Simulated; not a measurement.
# Calculated records

**Simulated STM of Rh(111)-(2x1)-Si surface alloy**

The cell holds 8 atoms: 7 Rh and 1 Si. Cell: a = 5.374 Å, b = 2.687 Å, c = 23.882 Å, α = 90.0°, β = 90.0°, γ = 60.0°. Vacuum lies along c.

```xyz
8
Lattice="5.3740 0.0000 0.0000 1.3435 2.3270 0.0000 0.0000 0.0000 23.8818" Properties=species:S:1:pos:R:3
Rh    0.0000    0.0000    8.5000
Rh    2.6870    0.0000    8.5000
Rh    1.3435    0.7757   10.6939
Rh    4.0305    0.7757   10.6939
Rh    2.6967    1.5458   12.9466
Rh    5.3806    1.5476   12.9134
Rh    0.0209   -0.0121   15.1365
Si    2.6750    0.0069   14.9432
```

```yaml
method: plane-wave DFT, PBE, built-in PAW; Tersoff-Hamann images (and 1 further level or step)
program: unnamed code
settings_of_one_run: cutoff 420 eV, 12×24×1 k-mesh, Fermi-Dirac occupations, smearing width 0.05 eV, surface Rh(111)-(2x1)-Si surface alloy, biases (-0.05, -0.4, -1.2, 0.05, 0.4, 1.2) V, heights (2.5, 4) Å
cost: 4 runs, 11 min in all on 2 threads of Arm Neoverse V2, shared host (the runs of this entry)
notes: The program’s warnings: xc potential rough in thin density. Windows of 0.1 eV or less hold few states of the mesh, so their images are sensitive to sampling. The in-plane cell was held at the value typed in, not relaxed. Spin-orbit coupling is left out, which matters for the bands of elements this heavy.
work_function: 4.87 eV
filled_states_sample_bias_minus_0p05_v_setpoint_the_mean_density_at_2p5_a: corrugation 0.61 Å, highest over Rh
filled_states_sample_bias_minus_0p05_v_setpoint_the_mean_density_at_4_a: corrugation 0.33 Å, highest over Rh
filled_states_sample_bias_minus_0p4_v_setpoint_the_mean_density_at_2p5_a: corrugation 0.68 Å, highest over Rh
filled_states_sample_bias_minus_0p4_v_setpoint_the_mean_density_at_4_a: corrugation 0.35 Å, highest over Rh
filled_states_sample_bias_minus_1p2_v_setpoint_the_mean_density_at_2p5_a: corrugation 0.52 Å, highest over Rh
filled_states_sample_bias_minus_1p2_v_setpoint_the_mean_density_at_4_a: corrugation 0.29 Å, highest over Rh
empty_states_sample_bias_plus_0p05_v_setpoint_the_mean_density_at_2p5_a: corrugation 0.56 Å, highest over Rh
empty_states_sample_bias_plus_0p05_v_setpoint_the_mean_density_at_4_a: corrugation 0.30 Å, highest over Rh
empty_states_sample_bias_plus_0p4_v_setpoint_the_mean_density_at_2p5_a: corrugation 0.49 Å, highest over Rh
empty_states_sample_bias_plus_0p4_v_setpoint_the_mean_density_at_4_a: corrugation 0.29 Å, highest over Rh
empty_states_sample_bias_plus_1p2_v_setpoint_the_mean_density_at_2p5_a: corrugation 0.58 Å, highest over Rh
empty_states_sample_bias_plus_1p2_v_setpoint_the_mean_density_at_4_a: corrugation 0.39 Å, highest over Rh
```

The bright spots lie over Rh in the filled states and over Rh in the empty states, with corrugations from 0.29 to 0.68 Å. Between 3 and 5 Å the density falls as exp(−2κz) with κ from 1.12 to 1.22 Å⁻¹, so the current drops by a factor of 9.4 to 11 per ångström.

[Logs are printed without paths, hosts, clocks, repeated set-up lines and the standing remarks that a program may print on its own settings, such as how far it seeks lower states.]

[Hosts, paths, dates, database ids (printed as entryN), source tags and the programs' standing remarks are cut or masked in the printed files.]
